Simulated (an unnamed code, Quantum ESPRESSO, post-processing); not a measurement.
# 1T-PdTe2, layer by layer, part 6 of 8

Aim: screening, gap and ionisation potential of 1T-PdTe2 against the number of layers.

Quantum ESPRESSO 7.5; plane-wave DFT, vdW-DF-cx, GBRV ultrasoft pseudopotentials made under PBE; geometry by the unnamed code with PAW datasets.

So far. Step 12 (Self-consistent run, 2 layers: field 0.1 V/Å): By band count these two levels touch or overlap: there is no gap, and they are no band edges. Step 13 (Potential by pp.x, 2 layers): The slope in the vacuum is 0.100 eV/Å for an applied 0.10 V/Å, as it should be.

### Step 14. Band structure, 2 layers: no field (continued)

Band numbers count within the set of bands kept for display. Electronic bands along the path, in eV, zero at the Fermi level; # counts the bands kept:

```
  point    #15    #16    #17    #18    #19   #20   #21   #22
      Γ  -0.65  -0.03  -0.03   0.87   1.21  1.21  1.83  1.83
halfway  -1.30  -1.20  -0.77  -0.09  -0.03  0.85  1.54  1.85
      M  -2.58  -2.24  -1.93  -0.90   0.57  0.75  1.41  1.98
halfway  -2.51  -2.11  -1.66  -1.30   0.32  0.67  1.12  1.87
      K  -2.41  -1.91  -1.75  -1.75   0.03  0.03  1.71  1.71
halfway  -1.43  -1.25  -1.05  -0.46   0.46  0.80  0.89  1.96
      Γ  -0.65  -0.03  -0.03   0.87   1.21  1.21  1.83  1.83
```

By band count these two levels touch or overlap: there is no gap, and they are no band edges.

### Step 15. Polarisability from the dipole between 0 and 0.1 V/A, 2 layers

Read from the output:

* change of slope in the vacuum: 0.09997 eV/Å
* polarisability a cell: 11.80 Å³
* sheet polarisability 4πα/A: 10.58 Å

Table of change of the potential energy, second field less first by z:

z (Å), change of the potential energy, second field less first (eV) and a bar from the least value:
```
      0.0     -0.369 #######
      0.5     -0.689 
      1.0     -0.639 #
      1.5     -0.589 ##
      2.0     -0.539 ###
      2.5     -0.489 ####
      3.0     -0.439 ######
      3.5     -0.389 #######
      4.0     -0.339 ########
      4.5     -0.289 #########
      5.0     -0.239 ##########
      5.5     -0.190 ###########
      6.0     -0.142 ############
      6.5     -0.097 #############
      7.0     -0.057 ##############
      7.5     -0.026 ###############
      8.0     -0.010 ###############
      8.5     -0.003 ###############
      9.0     -0.001 ###############
      9.5      0.000 ###############
     10.0     -0.001 ###############
     10.5     -0.002 ###############
     11.0     -0.002 ###############
     11.5     -0.001 ###############
     12.0     -0.001 ###############
     12.5      0.000 ###############
     13.0      0.000 ###############
     13.5      0.001 ###############
     14.0      0.001 ###############
     14.5      0.002 ###############
     15.0      0.002 ###############
     15.5      0.001 ###############
     16.0      0.001 ###############
     16.5      0.001 ###############
     17.0      0.005 ###############
     17.5      0.013 ################
     18.0      0.033 ################
     18.5      0.067 #################
     19.0      0.109 ##################
     19.5      0.156 ###################
     20.0      0.204 ####################
     20.5      0.254 #####################
     21.0      0.304 ######################
     21.5      0.353 #######################
     22.0      0.403 ########################
     22.5      0.453 ##########################
     23.0      0.503 ###########################
     23.5      0.553 ############################
     24.0      0.603 #############################
     24.5      0.653 ##############################
     25.0      0.150 ###################
```

### Step 16. Relaxation with the unnamed code, 3 layers

Level of this step: plane-wave DFT, PBE-D3(BJ), unnamed-code PAW (unnamed code).

System of this step: 1T-PdTe2, 3 layers, AA stacking. The cell holds 9 atoms: 6 Te and 3 Pd. Its edges and angles: a = 4.030 Å, b = 4.030 Å, c = 31.223 Å, α = 90.0°, β = 90.0°, γ = 120.0°. It derives from PdTe2. Vacuum lies along c.

input.yaml

```yaml
crystal:
  lattice:
    - [4.03, 0.0, 0.0]
    - [-2.015, 3.4900823773, 0.0]
    - [0.0, 0.0, 31.2229939]
  atoms:
    - { symbol: Te, position: [0.6666666667, 0.3333333333, 0.2722352644] }
    - { symbol: Pd, position: [0.0, 0.0, 0.312926397] }
    - { symbol: Te, position: [0.3333333333, 0.6666666667, 0.3536175295] }
    - { symbol: Te, position: [0.6666666667, 0.3333333333, 0.4593088675] }
    - { symbol: Pd, position: [0.0, 0.0, 0.5] }
    - { symbol: Te, position: [0.3333333333, 0.6666666667, 0.5406911325] }
    - { symbol: Te, position: [0.6666666667, 0.3333333333, 0.6463824705] }
    - { symbol: Pd, position: [0.0, 0.0, 0.687073603] }
    - { symbol: Te, position: [0.3333333333, 0.6666666667, 0.7277647356] }
kpoints:
  mp_grid: { grid: [6, 6, 1] }
hamiltonian:
  xc: pbe
  dispersion: d3bj
scf:
  occupations: { method: fermi_dirac, width: 0.05 }
  convergence: { dr2_threshold: 1.0e-08 }
efield:
  axis: 3
  dipole_correction: true
  ramp_position: 0.97
  ramp_width: 0.04
relax:
  f_tol: 0.01
  cell: { fix: [c, alpha, beta] }
output:
  write_potential: true
  write_density: true
  volumetric_format: npy
```

Run with:

```console
dft run input.yaml --threads 4 --pin off --max-ram 8192MiB --backend cpu --events-out ev --progress --plain --runs-dir out
```

Numbers of over 12 decimals in the logs are rounded to 6 here.

What it wrote:

```text
[...]
Crystal: 9 atoms, lattice volume = 439.152 Å³
Basis set: ecut = 420 eV, 8601 PW (Γ), exchange–correlation on 54×54×432 points (8 copies of the dense FFT grid, shifted against one another)
Bands: 90, of which v1, the nominal top of the filled ones, is band 75 counted from 1 (74 counted from 0)
Symmetry: 6 space group operations
k-points: 7 of 36 (time reversal used)
[...]
SCF iter   1: F=—  HF=-62804.128764 eV  |F-HF|=—  |Δ(HF+E_count)|=         —  Δρ=2.21e-3  dr2=3.91e-2  ethr=1.77e-3  p=0.000 e·Å  D=7.11e-5 V/Å  ΔV_dip=-0.00 eV  dr2_dipole=5.46e-6  V_vac-E_F(+/−)=4.39/4.40 eV  ⟨swp⟩=9.0  Hψ=2834  notcnv=0  defer=10
[...]
SCF iter   8: F=-62804.125795 eV  HF=-62804.125795 eV  |F-HF|=1.36e-8  |Δ(HF+E_count)|=   3.15e-8  Δρ=9.31e-7  dr2=5.93e-9  ethr=6.67e-12  p=0.000 e·Å  D=3.69e-9 V/Å  ΔV_dip=-0.00 eV  dr2_dipole=2.84e-11  V_vac-E_F(+/−)=4.34/4.34 eV  ⟨swp⟩=9.6  Hψ=3985  notcnv=0
SCF 1 converged in 8 iterations: F = -62804.125795 eV  dr2 = 5.93e-9
[...]
relax step   1: F+E_penalty+E_count = -62804.12579466 eV  Δ(F+E_penalty+E_count) = +0.000e0 eV  max|allowed force component| = 1.226e0 eV/Å  Δτ_max = 0.0000 Å  P = +1.463 GPa  Ω = 439.152 Å³  fix = [c, alpha, beta]  reactions: c +1.239 GPa  (8 SCF iters, accepted)
Crystal: 9 atoms, lattice volume = 440.334 Å³
Basis set: ecut = 420 eV, 8649 PW (Γ), exchange–correlation on 54×54×432 points (8 copies of the dense FFT grid, shifted against one another)
[...]
SCF iter   9: F=-62804.530974 eV  HF=-62804.530974 eV  |F-HF|=3.71e-8  |Δ(HF+E_count)|=   2.39e-7  Δρ=6.06e-7  dr2=2.05e-9  ethr=6.67e-12  p=0.000 e·Å  D=5.80e-8 V/Å  ΔV_dip=-0.00 eV  dr2_dipole=4.86e-12  V_vac-E_F(+/−)=4.63/4.63 eV  ⟨swp⟩=8.7  Hψ=3541  notcnv=0
SCF 2 converged in 9 iterations: F = -62804.530974 eV  dr2 = 2.05e-9
relax step   2: F+E_penalty+E_count = -62804.53097443 eV  Δ(F+E_penalty+E_count) = -4.052e-1 eV  max|allowed force component| = 5.013e-1 eV/Å  Δτ_max = 0.1948 Å  P = -2.388 GPa  Ω = 440.334 Å³  energy of the carried Pulay correction = -1.458e-4 eV  fix = [c, alpha, beta]  reactions: c -3.074 GPa  (9 SCF iters, accepted)
Crystal: 9 atoms, lattice volume = 426.230 Å³
Basis set: ecut = 420 eV, 8397 PW (Γ), exchange–correlation on 54×54×432 points (8 copies of the dense FFT grid, shifted against one another)
[...]
SCF iter   9: F=-62804.830178 eV  HF=-62804.830178 eV  |F-HF|=2.38e-8  |Δ(HF+E_count)|=   7.25e-8  Δρ=7.45e-7  dr2=2.41e-9  ethr=6.67e-12  p=0.000 e·Å  D=1.15e-6 V/Å  ΔV_dip=-0.00 eV  dr2_dipole=6.87e-12  V_vac-E_F(+/−)=4.67/4.67 eV  ⟨swp⟩=9.3  Hψ=3689  notcnv=0
SCF 3 converged in 9 iterations: F = -62804.830178 eV  dr2 = 2.41e-9
relax step   3: F+E_penalty+E_count = -62804.83017764 eV  Δ(F+E_penalty+E_count) = -2.992e-1 eV  max|allowed force component| = 2.089e-1 eV/Å  Δτ_max = 0.1934 Å  P = -1.067 GPa  Ω = 426.230 Å³  energy of the carried Pulay correction = +1.620e-3 eV  fix = [c, alpha, beta]  reactions: c -2.152 GPa  (9 SCF iters, accepted)
[...]
relax step   4: F+E_penalty+E_count = -62804.99075091 eV  Δ(F+E_penalty+E_count) = -1.606e-1 eV  max|allowed force component| = 1.179e-1 eV/Å  Δτ_max = 0.1950 Å  P = -0.407 GPa  Ω = 421.969 Å³  energy of the carried Pulay correction = +2.165e-3 eV  fix = [c, alpha, beta]  reactions: c -1.400 GPa  (9 SCF iters, accepted)
[...]
relax step   5: F+E_penalty+E_count = -62805.07270407 eV  Δ(F+E_penalty+E_count) = -8.195e-2 eV  max|allowed force component| = 1.858e-1 eV/Å  Δτ_max = 0.1954 Å  P = -0.109 GPa  Ω = 426.137 Å³  energy of the carried Pulay correction = +1.632e-3 eV  fix = [c, alpha, beta]  reactions: c -0.656 GPa  (9 SCF iters, accepted)
[...]
relax step   6: F+E_penalty+E_count = -62805.10881425 eV  Δ(F+E_penalty+E_count) = -3.611e-2 eV  max|allowed force component| = 5.932e-2 eV/Å  Δτ_max = 0.1462 Å  P = +0.047 GPa  Ω = 433.760 Å³  energy of the carried Pulay correction = +6.703e-4 eV  fix = [c, alpha, beta]  reactions: c -0.141 GPa  (9 SCF iters, accepted)
[...]
relax step   7: F+E_penalty+E_count = -62805.11239974 eV  Δ(F+E_penalty+E_count) = -3.585e-3 eV  max|allowed force component| = 3.100e-2 eV/Å  Δτ_max = 0.0660 Å  P = +0.006 GPa  Ω = 438.801 Å³  energy of the carried Pulay correction = +4.349e-5 eV  fix = [c, alpha, beta]  reactions: c +0.018 GPa  (8 SCF iters, accepted)
[...]
relax step   8: F+E_penalty+E_count = -62805.11272339 eV  Δ(F+E_penalty+E_count) = -3.236e-4 eV  max|allowed force component| = 3.198e-3 eV/Å  Δτ_max = 0.0074 Å  P = -0.008 GPa  Ω = 438.173 Å³  energy of the carried Pulay correction = +1.212e-4 eV  fix = [c, alpha, beta]  reactions: c -0.013 GPa  (7 SCF iters, accepted)
[...]
SCF iter   4: F=-62805.112603 eV  HF=-62805.112603 eV  |F-HF|=1.06e-9  |Δ(HF+E_count)|=   4.07e-9  Δρ=8.77e-7  dr2=3.29e-9  ethr=4.77e-12  p=-0.000 e·Å  D=-2.67e-7 V/Å  ΔV_dip=0.00 eV  dr2_dipole=1.25e-12  V_vac-E_F(+/−)=4.72/4.72 eV  ⟨swp⟩=6.9  Hψ=3884  notcnv=0
SCF 9 converged in 4 iterations: F = -62805.112603 eV  dr2 = 3.29e-9
relax step   9: F+E_penalty+E_count = -62805.11260317 eV  Δ(F+E_penalty+E_count) = +1.202e-4 eV  max|allowed force component| = 3.200e-3 eV/Å  Δτ_max = 0.0000 Å  P = -0.008 GPa  Ω = 438.173 Å³  fix = [c, alpha, beta]  reactions: c -0.013 GPa  stress off target by 5.43e-3 GPa on what of the cell is left free  SCF on the basis re-selected at this cell (its energy is not comparable with the rows above)  (4 SCF iters)
[...]
SCF converged after 4 iterations
[...]
Free energy (F): -62805.112603 eV
[...]
Internal energy: -62805.073866 eV  (E = F + TS)
E sigma→0 (E₀):  -62805.093235 eV
Entropy (-TS):   -0.038737 eV (-4.304 meV/atom)
Fermi energy:    4.041621 eV
Dipole field:    D = 0.000001 V/Å  (p = 0.000002 e·Å, saw-weighted, corrected)
Work function:   Φ+ = 4.7169 eV   Φ− = 4.7169 eV
[...]
--- Forces (eV/Å), atoms counted from 1 ---
  atom   1  Te     0.00000000    -0.00000000     0.00317706
  atom   2  Pd    -0.00000000    -0.00000000    -0.00105160
  atom   3  Te     0.00000000     0.00000000    -0.00277978
  atom   4  Te     0.00000000     0.00000000     0.00255775
  atom   5  Pd     0.00000000     0.00000000     0.00006239
  atom   6  Te     0.00000000    -0.00000000    -0.00229134
  atom   7  Te     0.00000000    -0.00000000     0.00254987
  atom   8  Pd     0.00000000     0.00000000     0.00097538
  atom   9  Te     0.00000000     0.00000000    -0.00320004
  max |Σ_I F_I| component: 3.16e-7 eV/Å
--- Stress (GPa, compression-positive) ---
       -0.005433      -0.000000      -0.000000
       -0.000000      -0.005433      -0.000000
       -0.000000      -0.000000      -0.012959
  P = ⅓ Tr σ = -0.0079 GPa (-0.079 kbar)
--- Band table (eV; the first three rows and the last of 7) ---
  k-point 0: bands = [... 71 lower, 4.0749, 4.0749, 4.2890, 5.0864, 5.0864, 5.4191, 5.6300, 5.6300, ... 11 higher]
  k-point 1: bands = [... 71 lower, 3.4212, 3.5999, 3.8027, 4.2729, 4.8039, 4.8164, 5.2293, 5.5112, ... 11 higher]
  k-point 2: bands = [... 71 lower, 2.4119, 2.8963, 3.0784, 3.8240, 4.3112, 4.5989, 4.9101, 5.4602, ... 11 higher]
  k-point 6: bands = [... 71 lower, 1.9222, 2.3539, 2.4450, 2.4450, 3.9378, 3.9379, 5.0247, 5.0247, ... 11 higher]
--- Relaxed structure (8 steps of the walk, 8 accepted, 1 SCFs on fresh bases) ---
[...]
cell:  # Å, volume = 438.1726 Å³
    - [4.025502, 0.0, 0]
    - [-2.012751, 3.486187, 0]
    - [0, 0, 31.2229939]
  atoms:
    - { symbol: Te, position: [0.666667, 0.333333, 0.292807] }
    - { symbol: Pd, position: [1.3873434039247322e-17, 0, 0.337120] }
    - { symbol: Te, position: [0.333333, 0.666667, 0.380706] }
    - { symbol: Te, position: [0.666667, 0.333333, 0.455642] }
    - { symbol: Pd, position: [0, 0, 0.499998] }
    - { symbol: Te, position: [0.333333, 0.666667, 0.544355] }
    - { symbol: Te, position: [0.666667, 0.333333, 0.619295] }
    - { symbol: Pd, position: [-1.3872427000302303e-17, 0, 0.662882] }
    - { symbol: Te, position: [0.333333, 0.666667, 0.707195] }
```

Run time: 67 s. Hardware: 4 threads of Arm Neoverse V1, shared host; peak memory 1.1 GiB; 4.4 min of CPU time.

The steps of the relaxation:

```
step  energy less that of the first step (eV)  largest force component (eV/Å)  pressure (GPa)  volume (Å³)
   1                                   0.0000                          1.2256            1.46       439.15
   2                                  -0.4052                          0.5013           -2.39       440.33
   3                                  -0.7044                          0.2089           -1.07       426.23
   4                                  -0.8650                          0.1179           -0.41       421.97
   5                                  -0.9469                          0.1858           -0.11       426.14
   6                                  -0.9830                          0.0593            0.05       433.76
   7                                  -0.9866                          0.0310            0.01       438.80
   8                                  -0.9869                          0.0032           -0.01       438.17
  9*                                  -0.9868                          0.0032           -0.01       438.17
```

Relaxation steps marked * repeat the geometry before them on a plane-wave basis chosen anew for their cell, so energy and pressure can jump there.

```
cell as run  before  after  change
      a (Å)   4.030  4.026  -0.1 %
      b (Å)   4.030  4.026  -0.1 %
```

The atoms that moved most (Å, along periodic axes as changes of fractional coordinates times the final cell, across vacuum about the mean position):

```
atom     dx     dy      dz  length
 Te3  0.000  0.000   0.846   0.846
 Te7  0.000  0.000  -0.846   0.846
 Pd2  0.000  0.000   0.755   0.755
 Pd8  0.000  0.000  -0.755   0.755
 Te1  0.000  0.000   0.642   0.642
 Te9  0.000  0.000  -0.642   0.642
 Te4  0.000  0.000  -0.115   0.115
 Te6  0.000  0.000   0.114   0.114
```

Numbers from this step:

```
free energy                     : -62805.1126 eV
energy at zero smearing         : -62805.0932 eV
smearing term TS                : 0.03874 eV
Fermi energy                    : 4.042 eV
work function of the upper face : 4.717 eV
work function of the lower face : 4.717 eV
dipole along the normal         : 1.81e-6 e·Å
```

### Step 17. Ground state, 3 layers: no field

Level of this step: plane-wave DFT, vdW-DF-cx, GBRV ultrasoft pseudopotentials made under PBE (Quantum ESPRESSO 7.5). input_dft overrides the functional of the files.

n3.f0.in

```
&control
  prefix = 'n3.f0'
  outdir = './out'
  pseudo_dir = './pseudo'
  calculation = 'scf'
  tprnfor = .true.
  tefield = .true.
  dipfield = .true.
/
&system
  ibrav = 0
  nat = 9
  ntyp = 2
  ecutwfc = 40
  ecutrho = 200
  input_dft = 'vdw-df-cx'
  occupations = 'smearing'
  smearing = 'fd'
  degauss = 0.004
  edir = 3
  emaxpos = 0.97
  eopreg = 0.04
  eamp = 0.0
  nbnd = 46
/
&electrons
  conv_thr = 1e-09
  mixing_beta = 0.4
  electron_maxstep = 120
  mixing_mode = 'plain'
/
ATOMIC_SPECIES
  Te  127.6000  te_pbe_v1.uspp.F.UPF
  Pd  106.4200  pd_pbe_v1.4.uspp.F.UPF
CELL_PARAMETERS angstrom
  4.02550156526958 0.00000000000000 -0.00000000000000
  -2.01275078263479 3.48618661849748 0.00000000000000
  -0.00000000000000 -0.00000000000000 31.22299390000000
ATOMIC_POSITIONS crystal
  Te  0.666666666667 0.333333333333 0.292807062991
  Pd  0.000000000000 -0.000000000000 0.337119718953
  Te  0.333333333333 0.666666666667 0.380706263479
  Te  0.666666666667 0.333333333333 0.455641628405
  Pd  -0.000000000000 0.000000000000 0.499998265802
  Te  0.333333333333 0.666666666667 0.544354917959
  Te  0.666666666667 0.333333333333 0.619295391771
  Pd  -0.000000000000 0.000000000000 0.662882037182
  Te  0.333333333333 0.666666666667 0.707194713459
K_POINTS automatic
  6 6 1 0 0 0
```

Run with:

```console
OMP_NUM_THREADS=1 mpirun -n 4 pw.x -nk 2 -in n3.f0.in > n3.f0.out
```

What it wrote:

```text
[banner, memory and clock lines left out]
Program PWSCF v.7.5 starts
[...]
number of electrons       =        84.00
     number of Kohn-Sham states=           46
     kinetic-energy cutoff     =      40.0000  Ry
     charge density cutoff     =     200.0000  Ry
[...]
number of k points=    20  Fermi-Dirac smearing, width (Ry)=  0.0040
[...]
Dense  grid:   141217 G-vectors     FFT dimensions: (  36,  36, 270)
[...]
negative rho (up, down):  2.379E-01 0.000E+00
[...]
Starting wfcs are   60 randomized atomic wfcs
[...]
negative rho (up, down):  2.359E-01 0.000E+00
[...]
estimated scf accuracy    <       9.43602487 Ry
[...]
negative rho (up, down):  2.411E-01 0.000E+00
[...]
estimated scf accuracy    <       9.45671415 Ry
[...]
negative rho (up, down):  2.417E-01 0.000E+00
[...]
estimated scf accuracy    <      16.26514535 Ry
[...]
negative rho (up, down):  2.423E-01 0.000E+00
[...]
estimated scf accuracy    <       0.88375493 Ry
[...]
negative rho (up, down):  2.431E-01 0.000E+00
[...]
estimated scf accuracy    <      35.42573628 Ry
[...]
negative rho (up, down):  2.443E-01 0.000E+00
[...]
estimated scf accuracy    <       0.21010273 Ry
[...]
negative rho (up, down):  2.450E-01 0.000E+00
[...]
estimated scf accuracy    <       0.09792449 Ry
[...]
negative rho (up, down):  2.456E-01 0.000E+00
[...]
estimated scf accuracy    <       0.06585605 Ry
[...]
negative rho (up, down):  2.459E-01 0.000E+00
[...]
estimated scf accuracy    <       0.01740554 Ry
[...]
negative rho (up, down):  2.461E-01 0.000E+00
[...]
estimated scf accuracy    <       0.00131834 Ry
[...]
negative rho (up, down):  2.463E-01 0.000E+00
[...]
estimated scf accuracy    <       0.00040871 Ry
[...]
negative rho (up, down):  2.463E-01 0.000E+00
[...]
estimated scf accuracy    <       0.00011107 Ry
[...]
negative rho (up, down):  2.463E-01 0.000E+00
[...]
estimated scf accuracy    <       0.00002159 Ry
[...]
negative rho (up, down):  2.463E-01 0.000E+00
[...]
estimated scf accuracy    <       0.00001594 Ry
[...]
negative rho (up, down):  2.464E-01 0.000E+00
[...]
estimated scf accuracy    <       0.00012234 Ry
[...]
negative rho (up, down):  2.464E-01 0.000E+00
[...]
estimated scf accuracy    <       0.00000054 Ry
[...]
negative rho (up, down):  2.464E-01 0.000E+00
[...]
estimated scf accuracy    <       0.00000131 Ry
[...]
negative rho (up, down):  2.464E-01 0.000E+00
[...]
estimated scf accuracy    <       0.00000065 Ry
[...]
negative rho (up, down):  2.464E-01 0.000E+00
[...]
estimated scf accuracy    <          9.9E-09 Ry
[...]
negative rho (up, down):  2.464E-01 0.000E+00
[...]
estimated scf accuracy    <       0.00000002 Ry
[...]
negative rho (up, down):  2.464E-01 0.000E+00
[...]
estimated scf accuracy    <          4.3E-09 Ry
[...]
negative rho (up, down):  2.464E-01 0.000E+00
[...]
Total length         56.6428 bohr
[...]
estimated scf accuracy    <          1.4E-09 Ry
[...]
negative rho (up, down):  2.464E-01 0.000E+00
[...]
Computed dipole along edir(3) :
        Dipole               -0.0001 Ry au,         -0.0001 Debye
        Dipole field         -0.0000 Ry au,
        Potential amp.        0.0000 Ry
        Total length         56.6428 bohr
[...]
the Fermi energy is     2.5387 ev
!    total energy              =    -754.90367688 Ry
     estimated scf accuracy    <          1.3E-10 Ry
     smearing contrib. (-TS)   =      -0.00332201 Ry
     internal energy E=F+TS    =    -754.90035487 Ry
[...]
one-electron contribution =   -5147.24993503 Ry
     hartree contribution      =    2596.84554980 Ry
     xc contribution           =    -180.38977258 Ry
     ewald contribution        =    1975.89380295 Ry
     electric field correction =       0.00000000 Ry
     convergence has been achieved in  23 iterations
     negative rho (up, down):  2.464E-01 0.000E+00
[...]
Total force =     0.004719     Total SCF correction =     0.000068
[...]
```

This step gave:

```
free energy                          : -10270.9878 eV
energy at zero smearing              : -10270.9652 eV
Fermi energy                         : 2.539 eV
dipole along the normal              : -2.08e-5 e·Å
valence top, on the run's zero       : 3.573 eV
conduction bottom, on the run's zero : 2.434 eV
```

By band count these two levels touch or overlap: there is no gap, and they are no band edges.

### Step 18. Electrostatic potential, 3 layers

n3.f0.pot.in

```
&inputpp
  prefix = 'n3.f0'
  outdir = './out'
  filplot = 'n3.f0.pot.dat'
  plot_num = 11
/
```

Run with:

```console
OMP_NUM_THREADS=1 mpirun -n 4 pp.x -in n3.f0.pot.in > n3.f0.pot.out
```

Numbers from this step:

- work function of the upper face: 4.871 eV
- slope of the potential above: 1.21e-4 eV/Å
- upper vacuum line continued to the top atoms, over the Fermi level: 4.871 eV
- work function of the lower face: 4.871 eV
- slope of the potential below: -8.92e-5 eV/Å
- lower vacuum line continued to the bottom atoms, over the Fermi level: 4.871 eV

(Part 6 of 8 ends here.)

[Logs are printed without paths, hosts, clocks, repeated set-up lines and the standing remarks that a program may print on its own settings, such as how far it seeks lower states.]

[Hosts, paths, dates, database ids (printed as entryN), source tags and the programs' standing remarks are cut or masked in the printed files.]

[Maps of the electrostatic potential energy from the unnamed code leave out the sawtooth potential of an applied field or a dipole correction, so their vacuum need not be flat; planar profiles and work functions include it.]
